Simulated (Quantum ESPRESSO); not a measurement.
## CaF2 [001], fluorite: the electronic dielectric constant against strain along c

How does ε∞, from linear response (ph.x, fixed occupations, ions clamped), follow the strain along c?

Calculated with Quantum ESPRESSO 7.5, PBEsol, GBRV 1.5 ultrasoft potentials, cutoff 680 eV, Fermi–Dirac smearing 0.02 eV, k-mesh 7×7×5, no spin polarisation, no spin-orbit coupling.

| strain along c (%) | V (Å³/atom) | ε_xx | ε_yy | ε_zz | mean | gap (eV) |
| --- | --- | --- | --- | --- | --- | --- |
| −3 | 13.043 | 2.342 | 2.342 | 2.298 | 2.327 | 7.153 |
| −2 | 13.118 | 2.332 | 2.332 | 2.303 | 2.322 | 7.190 |
| 0 | 13.263 | 2.315 | 2.315 | 2.315 | 2.315 | 7.239 |
| 1 | 13.336 | 2.306 | 2.306 | 2.321 | 2.311 | 7.180 |
| 2 | 13.414 | 2.298 | 2.298 | 2.327 | 2.308 | 7.113 |
| 3 | 13.490 | 2.290 | 2.290 | 2.333 | 2.305 | 7.040 |

**Question.** Give the mean ε∞ and the long-wavelength refractive index at x = -1, a row left out above (x is the first column).

Least squares with ε = e0 + e1 x + e2 x² gives e0 = 2.3146, e1 = −0.0036214 and e2 = 0.0001405. At x = -1 this is 2.318, so n = √ε = 1.523 as an average over directions. The run itself gives 2.318, so the estimate misses by 0.000, a rounding's worth.

Along the table the mean ε∞ doesn't follow the smallest gap simply. Semilocal functionals tend to give ε∞ too large, the k-mesh wasn't converged for it (a zone-centred mesh of this size overestimates it where the gap is small), and polar lattice vibrations add to the static constant, which isn't calculated here.

Measured cost of this study's runs, whether or not they are used above (Quantum ESPRESSO's pw.x, PBEsol, CaF2, cutoff 680.3 eV), all on 8 MPI ranks of Arm Neoverse V2, shared host:

| run | atoms | k-mesh | runs | wall time |
| --- | --- | --- | --- | --- |
| cell relaxation | 3 | 9×9×9 | 1 | 7.4 s |
| cell relaxation, bands at fixed density and linear response | 6 | 7×7×5 | 7 | 85 to 100 s each |
